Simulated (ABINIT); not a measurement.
# Gap slopes of WS2 (Tungstenite) from G0W0 (hydrostatic strain)

Does LDA give the same change of gap under hydrostatic strain as G0W0? The case is WS2 (Tungstenite).

Program: ABINIT 10.8.3. Level of theory: LDA and many-body steps on it, plane waves. Results are calculated unless marked as measured.

**1. The starting structure**

Symmetry: R3m, No. 160, trigonal system. The conventional cell has a = 3.158 Å, b = 3.158 Å, c = 18.490 Å, α = 90.00°, β = 90.00°, γ = 120.00°. W has 6 S at 2.39 Å nearest. Nearest to S lie 3 W at 2.39 Å. Nearest to S lie 3 W at 2.39 Å. Farther neighbours and most contacts between anions are not listed.

Structure file:

```cif
data_structure
_symmetry_space_group_name_H-M 'P 1'
_symmetry_Int_Tables_number 1
_cell_length_a 6.4274
_cell_length_b 6.4274
_cell_length_c 6.4274
_cell_angle_alpha 28.443
_cell_angle_beta 28.443
_cell_angle_gamma 28.443
_cell_volume 53.23
loop_
_atom_site_label
_atom_site_type_symbol
_atom_site_fract_x
_atom_site_fract_y
_atom_site_fract_z
_atom_site_occupancy
W1 W 0.00067 0.00067 0.00067 1
S2 S 0.25019 0.25019 0.25019 1
S3 S 0.41784 0.41784 0.41784 1
```

Geometry: measured (diffraction), ions relaxed with ABINIT, LDA. The runs that relaxed it are not among those shown. Spin-orbit coupling is left out unless a step names it.

**2. Ground state**

This step: ABINIT 10.8.3; DFT, LDA, plane waves, norm-conserving pseudopotentials.

The ground-state density comes first.

The input, run.abi:

```
acell 3*1.0 Angstrom
rprim 
  1.579000000014 0.911636075086 6.163333333296
  -1.579000000014 0.911636075086 6.163333333296
  -0.000000000000 -1.823272150090 6.163333333308
ntypat 2
znucl 74 16
natom 3
typat 1 2 2
xred 
  0.000671651341 0.000671651341 0.000671651341
  0.250186218653 0.250186218653 0.250186218653
  0.417842130006 0.417842130006 0.417842130006
pp_dirpath "pseudos"
pseudos "W.upf, S.upf"
ecut 29
ngkpt 8 8 8
nshiftk 1
shiftk 0 0 0
kptopt 1
chksymbreak 0
nband 18
occopt 1
tolvrs 1e-10
nstep 60
prtwf 0
optforces 0
optstress 0
indata_prefix "in"
outdata_prefix "out"
tmpdata_prefix "tmp"
```

On the command line:

```bash
OMP_NUM_THREADS=1 mpirun -n 4 abinit run.abi > log
```

Numbers of over 12 decimals in the logs are rounded to 6 here.

The log of the run:

```text
.Version 10.8.3 of ABINIT. v10.8.2 released Aug 2026.

 Symmetries : space group R3 m (#160); Bravais hR (rhombohedral)
================================================================================
 Values of the parameters that define the memory need of the present run
     intxc =       0    ionmov =       0      iscf =       7    lmnmax =       8
     lnmax =       8     mgfft =      60  mpssoang =       4    mqgrid =    3001
     natom =       3  nloc_mem =       1    nspden =       1   nspinor =       1
[...]
psp_core            :  2.06776639684900E+00
local_psp           : -8.79387300324824E+01
non_local_psp       :  1.57757377659353E+01
total_energy        : -9.81426168377688E+01
total_energy_eV     : -2.67059665396385E+03
band_energy         : -9.20158693109533E+00

== END DATASET(S) ==============================================================
================================================================================

 -outvars: echo values of variables after computation  --------
           etotal     -9.8142616838E+01
            nband          18
             nkpt          65
          spgroup         160
 [... the other variables as echoed above ...]

 Calculation completed.
```

Elapsed: 84 s, on 4 MPI ranks of Arm Neoverse V1, shared host; peak memory 0.48 GiB.

Numbers from this step:

```yaml
total_energy: -2670.5967 eV
gap: 1.108 eV
k_of_the_valence_top: 0.5, 0.5, 0.5
k_of_the_conduction_bottom: -0.25, 0.125, 0
least_direct_gap: 2.248 eV
```

The gap is indirect, with the least direct gap 1.14 eV higher.

**3. Empty states on the mesh, 4×4×4 mesh, 179 bands**

The sums over transitions need many empty states on a uniform mesh; this step solves for them.

run.abi, as its differences from that of step 2:

```diff
@@ -16,3 +16,3 @@
 ecut 29
-ngkpt 8 8 8
+ngkpt 4 4 4
 nshiftk 1
@@ -21,9 +21,10 @@
 chksymbreak 0
-nband 18
+irdden 1
+istwfk *1
+nband 179
+prtvol 0
+optdriver 6
+gwr_task "HDIAGO"
+paral_kgb 0
 occopt 1
-tolvrs 1e-10
-nstep 60
-prtwf 0
-optforces 0
-optstress 0
 indata_prefix "in"
```

The log of the run:

```text
[banner, memory and clock lines left out]
.Version 10.8.3 of ABINIT. v10.8.2 released Aug 2026.

 Symmetries : space group R3 m (#160); Bravais hR (rhombohedral)
[... echo of the input left out ...]
== DATASET  1 ==================================================================
-   mpi_nproc: 4, omp_nthreads: 1 (-1 if OMP is not activated)

--- !DatasetInfo
iteration_state: {dtset: 1, }
dimensions: {natom: 3, nkpt: 13, mband: 179, nsppol: 1, nspinor: 1, nspden: 1, mpw: 2699, }
cutoff_energies: {ecut:  29.0, pawecutdg:  -1.0, }
[...]
Integrated=    2.6000E+01

 === KS gaps after direct diagonalization ===
 Indirect band gap semiconductor
 Fundamental gap:     1.306 (eV)
   VBM:     9.355 (eV) at k: [ 5.0000E-01,  5.0000E-01,  5.0000E-01]
   CBM:    10.661 (eV) at k: [ 2.5000E-01,  0.0000E+00,  0.0000E+00]
 Direct gap:         2.248 (eV) at k: [ 5.0000E-01,  5.0000E-01,  5.0000E-01]

== END DATASET(S) ==============================================================

 -outvars: echo values of variables after computation  --------
           etotal      0.0000000000E+00
            nband         179
             nkpt          13
          spgroup         160
 [... the other variables as echoed above ...]

 Calculation completed.
```

The job ended after 87 s (4 MPI ranks; peak memory 1.9 GiB).

This step gave:

```yaml
gap: 1.306 eV
k_of_the_valence_top: 0.5, 0.5, 0.5
k_of_the_conduction_bottom: 0.25, 0, 0
least_direct_gap: 2.248 eV
k_points_computed: 13
lowest_point_of_the_top_converged_band_above_the_valence_top: 105.1600 eV
```

On this mesh the gap is 1.306 eV. The earlier step found 1.108 eV, so this mesh misses an edge.

**4. Screening, 4×4×4 mesh, 171 bands, screening to 195.9 eV**

The RPA dielectric matrix is built and inverted for each q.

This step: RPA screening on LDA, plane waves, norm-conserving pseudopotentials.

run.abi, as its differences from that of step 3:

```diff
@@ -21,10 +21,11 @@
 chksymbreak 0
-irdden 1
 istwfk *1
-nband 179
-prtvol 0
-optdriver 6
-gwr_task "HDIAGO"
-paral_kgb 0
 occopt 1
+irdwfk 1
+optdriver 3
+nband 171
+ecuteps 7.2
+inclvkb 2
+awtr 1
+symchi 1
 indata_prefix "in"
```

The log of the run:

```text
.Version 10.8.3 of ABINIT. v10.8.2 released Aug 2026.

 Symmetries : space group R3 m (#160); Bravais hR (rhombohedral)
[... echo of the input left out ...]
== DATASET  1 ==================================================================
-   mpi_nproc: 4, omp_nthreads: 1 (-1 if OMP is not activated)

--- !DatasetInfo
iteration_state: {dtset: 1, }
dimensions: {natom: 3, nkpt: 13, mband: 171, nsppol: 1, nspinor: 1, nspden: 1, mpw: 2699, }
cutoff_energies: {ecut:  29.0, pawecutdg:  -1.0, }
[...]
--------------------------------------------------------------------------------
[... chi0 elements left out ...]
 For q-point:  0.000010 0.000020 0.000030
  dielectric constant =  10.1595
  dielectric constant without local fields =  11.8286

  Average fulfillment of the sum rule on Im[epsilon] for q-point    1 :     88.59  [%]
[... wings left out ...]
  q-point number  2        q = ( 0.250000, 0.000000, 0.000000) [r.l.u.]
--------------------------------------------------------------------------------
[... chi0 elements left out ...]
  Average fulfillment of the sum rule on Im[epsilon] for q-point    2 :     91.97  [%]

 [... 11 further q-points ...]
```

The job ended after 7.6 min (4 MPI ranks; peak memory 4.3 GiB; 30 min of CPU time).

Numbers from this step:

```yaml
eps_infinity_with_local_fields_on_this_mesh_along_the_program_s_q_direction: 10.16
the_same_without_local_fields: 11.83
plasma_frequency: 25.95 eV
plane_waves_in_the_screening_matrix: 339
```

Local fields lower ε∞ by 14 %.

**5. G0W0, strain +0 %**

The self-energy is evaluated for the states that the input lists, and the levels follow from it, in one-shot runs by the linearised quasiparticle equation.

This step: G0W0 on LDA, plane waves, norm-conserving pseudopotentials.

run.abi, as its differences from that of step 4:

```diff
@@ -24,8 +24,23 @@
 irdwfk 1
-optdriver 3
+optdriver 4
 nband 171
+gwcalctyp 0
+ecutsigx 29
+symsigma 1
+nkptgw 5
+kptgw 
+  0.5000000000 0.5000000000 0.5000000000
+  0.2500000000 0.0000000000 0.0000000000
+  0.0000000000 0.0000000000 0.0000000000
+  0.5000000000 0.0000000000 0.0000000000
+  0.5000000000 0.5000000000 0.0000000000
+bdgw 
+  11 15
+  12 15
+  12 15
+  12 15
+  12 15
 ecuteps 7.2
-inclvkb 2
-awtr 1
-symchi 1
+irdscr 1
+ppmodel 1
 indata_prefix "in"
```

The log of the run:

```text
.Version 10.8.3 of ABINIT. v10.8.2 released Aug 2026.

 Symmetries : space group R3 m (#160); Bravais hR (rhombohedral)
[... echo of the input left out ...]
== DATASET  1 ==================================================================
-   mpi_nproc: 4, omp_nthreads: 1 (-1 if OMP is not activated)

--- !DatasetInfo
iteration_state: {dtset: 1, }
dimensions: {natom: 3, nkpt: 13, mband: 171, nsppol: 1, nspinor: 1, nspden: 1, mpw: 2699, }
cutoff_energies: {ecut:  29.0, pawecutdg:  -1.0, }
electrons: {nelect:   2.60000000E+01, charge:   0.00000000E+00, occopt:   1.00000000E+00, tsmear:   1.00000000E-02, }

 SIGMA: Calculation of the GW corrections

 Based on a program developped by R.W. Godby, V. Olevano, G. Onida, and L. Reining.
 Incorporated in ABINIT by V. Olevano, G.-M. Rignanese, and M. Torrent.
.Using double precision arithmetic ; gwpc =  8

[... cell and pseudopotentials left out ...]
--------------------------------------------------------------------------------

 ==== K-mesh for the wavefunctions ====
 Number of points in the irreducible wedge :    13
[... list of points left out ...]
 Together with  6 symmetry operations and time-reversal symmetry
 yields    64 points in the full Brillouin Zone.

 ==== Q-mesh for screening function ====
 Number of points in the irreducible wedge :    13
[... list of points left out ...]
 Together with  6 symmetry operations and time-reversal symmetry
 yields    64 points in the full Brillouin Zone.

 vcoul_init : cutoff-mode = AUXILIARY_FUNCTION
 q-points for optical limit:   1
     1)      0.000010    0.000020    0.000030
 setmesh: FFT mesh size selected  =    60x   60x   60
          total number of points  =       216000

 Number of electrons calculated from density =   26.0000; Expected =   26.0000
 average of density, n =  0.072378
 r_s =    1.4886
 omega_plasma =   25.9513 [eV]

 === KS Band Gaps ===
  >>>> For spin  1
   Minimum direct gap =   2.2476 [eV], located at k-point      :   0.5000  0.5000  0.5000
   Fundamental gap    =   1.3059 [eV], Top of valence bands at :   0.5000  0.5000  0.5000
                                       Bottom of conduction at :   0.2500  0.0000  0.0000
 SIGMA fundamental parameters:
 PLASMON POLE MODEL  1
 number of plane-waves for SigmaX                 2699
 number of plane-waves for SigmaC and W            339
 number of plane-waves for wavefunctions          2699
 number of bands                                   171
 number of independent spin polarizations            1
 number of spinorial components                      1
 number of k-points in IBZ                          13
 number of q-points in IBZ                          13
 number of symmetry operations                       6
 number of k-points in BZ                           64
 number of q-points in BZ                           64
 number of frequencies for dSigma/dE                 9
 frequency step for dSigma/dE [eV]                0.25
 number of omega for Sigma on real axis              0
 max omega for Sigma on real axis  [eV]           0.00
 zcut for avoiding poles [eV]                     0.10

 EPSILON^-1 parameters (SCR file):
 dimension of the eps^-1 matrix on file            339
 dimension of the eps^-1 matrix used               339
 number of plane-waves for wavefunctions          2699
 number of bands                                   171
 number of q-points in IBZ                          13
 number of frequencies                               2
 number of real frequencies                          1
 number of imag frequencies                          1

 matrix elements of self-energy operator (all in [eV])

 Perturbative Calculation

--- !SelfEnergy_ee
iteration_state: {dtset: 1, }
kpoint     : [   0.500,    0.500,    0.500, ]
spin       : 1
KS_gap     :    2.248
QP_gap     :    2.823
Delta_QP_KS:    0.575
data: !SigmaeeData |
     Band     E0 <VxcDFT>   SigX SigC(E0)      Z dSigC/dE  Sig(E)    E-E0       E
       11   6.974 -15.539 -17.681   1.608   0.782  -0.279 -15.957  -0.418   6.556
       12   6.974 -15.539 -17.681   1.608   0.782  -0.279 -15.957  -0.418   6.556
       13   9.355 -15.619 -16.373   0.457   0.783  -0.276 -15.852  -0.233   9.122
[...]
--- !SelfEnergy_ee
iteration_state: {dtset: 1, }
kpoint     : [   0.250,    0.000,    0.000, ]
spin       : 1
KS_gap     :    2.982
QP_gap     :    3.632
Delta_QP_KS:    0.651
data: !SigmaeeData |
     Band     E0 <VxcDFT>   SigX SigC(E0)      Z dSigC/dE  Sig(E)    E-E0       E
[...]
--- !SelfEnergy_ee
iteration_state: {dtset: 1, }
kpoint     : [   0.000,    0.000,    0.000, ]
spin       : 1
KS_gap     :    3.435
QP_gap     :    4.011
Delta_QP_KS:    0.576
data: !SigmaeeData |
     Band     E0 <VxcDFT>   SigX SigC(E0)      Z dSigC/dE  Sig(E)    E-E0       E
[...]
--- !SelfEnergy_ee
iteration_state: {dtset: 1, }
kpoint     : [   0.500,    0.000,    0.000, ]
spin       : 1
KS_gap     :    3.947
QP_gap     :    5.143
Delta_QP_KS:    1.196
data: !SigmaeeData |
     Band     E0 <VxcDFT>   SigX SigC(E0)      Z dSigC/dE  Sig(E)    E-E0       E
[...]
--- !SelfEnergy_ee
iteration_state: {dtset: 1, }
kpoint     : [   0.500,    0.500,    0.000, ]
spin       : 1
KS_gap     :    3.731
QP_gap     :    4.966
Delta_QP_KS:    1.236
data: !SigmaeeData |
     Band     E0 <VxcDFT>   SigX SigC(E0)      Z dSigC/dE  Sig(E)    E-E0       E
[...]
14  11.500 -17.592 -11.979  -4.650   0.782  -0.279 -16.839   0.753  12.253
       15  12.010 -16.500 -10.980  -4.733   0.781  -0.280 -15.885   0.615  12.625

== END DATASET(S) ==============================================================
================================================================================

 -outvars: echo values of variables after computation  --------
           etotal      0.0000000000E+00
            nband         171
             nkpt          13
          spgroup         160
 [... the other variables as echoed above ...]

 Calculation completed.
```

Run time: 2.3 min. Hardware: 4 MPI ranks; peak memory 4 GiB; 9.2 min of CPU time.

Numbers from this step:

- G0W0 gap on the mesh: 1.892 eV
- starting gap on the mesh: 1.306 eV
- k of the valence top: 0.5, 0.5, 0.5
- k of the conduction bottom: 0.25, 0, 0
- Z at the valence top: 0.783
- Z at the conduction bottom: 0.792
- least direct G0W0 gap on the computed points: 2.823 eV

The gap on the mesh goes from 1.31 eV to 1.89 eV, a correction of +0.59 eV. The start differs from the 1.11 eV found before because the two sample other k points.

**6. G0W0, strain -1 %**

The cell differs from the one that the last finished run ended in (a 6.427 → 6.363 Å, b 6.427 → 6.363 Å, c 6.427 → 6.363 Å).

run.abi, as its differences from that of step 5:

```diff
@@ -2,5 +2,5 @@
 rprim 
-  1.579000000014 0.911636075086 6.163333333296
-  -1.579000000014 0.911636075086 6.163333333296
-  -0.000000000000 -1.823272150090 6.163333333308
+  1.563210000014 0.902519714335 6.101699999963
+  -1.563210000014 0.902519714335 6.101699999963
+  -0.000000000000 -1.805039428589 6.101699999975
 ntypat 2
@@ -10,5 +10,5 @@
 xred 
-  0.000671651341 0.000671651341 0.000671651341
-  0.250186218653 0.250186218653 0.250186218653
-  0.417842130006 0.417842130006 0.417842130006
+  0.000660308585 0.000660308585 0.000660308585
+  0.248769514428 0.248769514428 0.248769514428
+  0.419270176987 0.419270176987 0.419270176987
 pp_dirpath "pseudos"
@@ -42,3 +42,3 @@
   12 15
-ecuteps 7.2
+ecuteps 7.346
 irdscr 1
```

The log of the run:

```text
.Version 10.8.3 of ABINIT. v10.8.2 released Aug 2026.

 Symmetries : space group R3 m (#160); Bravais hR (rhombohedral)
[... echo of the input left out ...]
== DATASET  1 ==================================================================
-   mpi_nproc: 4, omp_nthreads: 1 (-1 if OMP is not activated)

--- !DatasetInfo
iteration_state: {dtset: 1, }
dimensions: {natom: 3, nkpt: 13, mband: 171, nsppol: 1, nspinor: 1, nspden: 1, mpw: 2618, }
cutoff_energies: {ecut:  29.0, pawecutdg:  -1.0, }
[...]
Band     E0 <VxcDFT>   SigX SigC(E0)      Z dSigC/dE  Sig(E)    E-E0       E
[...]
14  12.088 -17.699 -12.052  -4.705   0.783  -0.277 -16.961   0.738  12.826
       15  12.525 -15.813 -10.388  -4.732   0.787  -0.270 -15.268   0.545  13.070

== END DATASET(S) ==============================================================
================================================================================

 -outvars: echo values of variables after computation  --------
           etotal      0.0000000000E+00
            nband         171
             nkpt          13
          spgroup         160
 [... the other variables as echoed above ...]

 Calculation completed.
```

It took 2.3 min on 4 MPI ranks; peak memory 4 GiB; 9.3 min of CPU time.

This step gave:

* G0W0 gap on the mesh: 1.854 eV
* starting gap on the mesh: 1.284 eV
* k of the valence top: 0.5, 0.5, 0.5
* k of the conduction bottom: 0.25, 0, 0
* least direct G0W0 gap on the computed points: 2.884 eV

The gap on the mesh goes from 1.28 eV to 1.85 eV, a correction of +0.57 eV.

Ground state, empty states and screening of this cell were made anew, as for the first cell; those steps are not shown. Geometry: measured (diffraction), ions relaxed with ABINIT, LDA, hydrostatic strain.

**7. G0W0, strain +1 %**

The cell differs from the one that the last finished run ended in (a 6.363 → 6.492 Å, b 6.363 → 6.492 Å, c 6.363 → 6.492 Å).

run.abi, as its differences from that of step 6:

```diff
@@ -2,5 +2,5 @@
 rprim 
-  1.563210000014 0.902519714335 6.101699999963
-  -1.563210000014 0.902519714335 6.101699999963
-  -0.000000000000 -1.805039428589 6.101699999975
+  1.594790000014 0.920752435837 6.224966666629
+  -1.594790000014 0.920752435837 6.224966666629
+  0.000000000000 -1.841504871590 6.224966666641
 ntypat 2
@@ -10,5 +10,5 @@
 xred 
-  0.000660308585 0.000660308585 0.000660308585
-  0.248769514428 0.248769514428 0.248769514428
-  0.419270176987 0.419270176987 0.419270176987
+  0.000666970443 0.000666970443 0.000666970443
+  0.251578154255 0.251578154255 0.251578154255
+  0.416454875302 0.416454875302 0.416454875302
 pp_dirpath "pseudos"
@@ -42,3 +42,3 @@
   12 15
-ecuteps 7.346
+ecuteps 7.058
 irdscr 1
```

The log of the run:

```text
.Version 10.8.3 of ABINIT. v10.8.2 released Aug 2026.

 Symmetries : space group R3 m (#160); Bravais hR (rhombohedral)
[... echo of the input left out ...]
== DATASET  1 ==================================================================
-   mpi_nproc: 4, omp_nthreads: 1 (-1 if OMP is not activated)

--- !DatasetInfo
iteration_state: {dtset: 1, }
dimensions: {natom: 3, nkpt: 13, mband: 171, nsppol: 1, nspinor: 1, nspden: 1, mpw: 2801, }
cutoff_energies: {ecut:  29.0, pawecutdg:  -1.0, }
[...]
Band     E0 <VxcDFT>   SigX SigC(E0)      Z dSigC/dE  Sig(E)    E-E0       E
[...]
14  10.936 -17.487 -11.908  -4.597   0.781  -0.281 -16.720   0.767  11.703
       15  11.471 -16.952 -11.368  -4.721   0.778  -0.286 -16.281   0.672  12.143

== END DATASET(S) ==============================================================
================================================================================

 -outvars: echo values of variables after computation  --------
           etotal      0.0000000000E+00
            nband         171
             nkpt          13
          spgroup         160
 [... the other variables as echoed above ...]

 Calculation completed.
```

The job ended after 2.4 min (4 MPI ranks; peak memory 4 GiB; 9.4 min of CPU time).

Numbers from this step:

```
G0W0 gap on the mesh                         : 1.925 eV
starting gap on the mesh                     : 1.324 eV
k of the valence top                         : 0.5, 0.5, 0.5
k of the conduction bottom                   : 0.25, 0, 0
least direct G0W0 gap on the computed points : 2.741 eV
```

The gap on the mesh goes from 1.32 eV to 1.93 eV, a correction of +0.60 eV.

Again on this cell's own states.

(Continued in part 2 of 2.)

[Paths, hosts, dates, memory and timing lines, banners, echoed tables and standing remarks are left out of the program output.]

[Logs are printed without paths, hosts, clocks, repeated set-up lines and the standing remarks that a program may print on its own settings, such as how far it seeks lower states.]

[Runs of the session that timed out or met a known fault of the program may be left out.]

[Hosts, paths, dates, database ids (printed as entryN), source tags and the programs' standing remarks are cut or masked in the printed files.]

[G0W0 gaps are taken among the corrected bands and points alone; a level outside them can change the order at an edge.]

[Where the unnamed code stands beside ABINIT at settings called matched, ABINIT's density can come from a denser mesh and the files from another edition; pairs whose starting gaps differed by over 0.03 eV were left out, so agreement reads better than it is.]
